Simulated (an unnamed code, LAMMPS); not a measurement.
## Liquid Cu47Zr53 (at. %) at 1530 K (62 atoms): a reference run and its variants

Density of this cell: 6.65 g/cm³. The cell holds 62 atoms: 29 Cu and 33 Zr. Cell: a = 10.663 Å, b = 10.663 Å, c = 10.663 Å, α = 90.0°, β = 90.0°, γ = 90.0°. 62 atoms (29 Cu, 33 Zr) placed at random at 6.55 g/cm³, melted at 2200 K for 10 ps at fixed volume with the Finnis-Sinclair Cu-Zr potential (Mendelev, file CuZr_mm.eam.fs of the LAMMPS distribution). Snapshot at the end of a hold of 10 ps at 1530 K and zero pressure.

Geometry: as built.

Reference run: Kohn-Sham DFT, PBE, PAW (set soft_2), plane waves (unnamed code), cutoff 420 eV, k-mesh 2×2×2, fermi-dirac smearing of 0.1 eV.

```
r.m.s. force component                           : 0.7935 eV/Å
pressure                                         : -2.757 GPa
spacing of highest filled and lowest empty level : 0.0027 eV
SCF cycles                                       : 11
time                                             : 5.1 min on 4 threads of Intel Xeon Platinum 8259CL at 2.50GHz (Skylake/Cascade Lake), shared host
```

Q: Estimate how much each variant changes the results, and its time and memory.
- Γ point alone
- functional LDA
- cutoff 250 eV

Each row is set against the plane-wave reference (Kohn-Sham DFT, PBE, PAW (set soft_2), plane waves; r.m.s. force component 0.794 eV/Å). Energies are set beside the reference only for runs with its functional, potentials and electron count. The program adds a Pulay correction for the finite basis to its stress, so pressure follows the cutoff otherwise than in a code without one. Times are for 4 threads of Intel Xeon Platinum 8259CL at 2.50GHz (Skylake/Cascade Lake), shared host. The reference's time includes ELF and grids, which some other runs skip.

```
           run  Δ force, r.m.s. (meV/Å)  share of r.m.s. force (%)  Δ energy (meV/atom)  Δ pressure (GPa)  cycles     time  host memory (GiB)
     reference                        -                          -                    -                 -      11  5.1 min                6.0
 Γ point alone                     96.6                       12.2                 6.24           -0.0244      11     27 s                2.1
functional LDA                      130                       16.4                    -             -7.48      11  4.8 min                5.9
 cutoff 250 eV                      108                       13.7                 1245              1.00      11  2.3 min                6.0
```

The change to functional LDA moves the forces by 130 meV/Å r.m.s. (16 %). Among numerical settings the force difference runs from 97 meV/Å (Γ point alone) to 108 meV/Å (cutoff 250 eV). The electron count is odd and the run has no spin polarisation.

[Logs are printed without paths, hosts, clocks, repeated set-up lines and the standing remarks that a program may print on its own settings, such as how far it seeks lower states.]

[Hosts, paths, dates, database ids (printed as entryN), source tags and the programs' standing remarks are cut or masked in the printed files.]
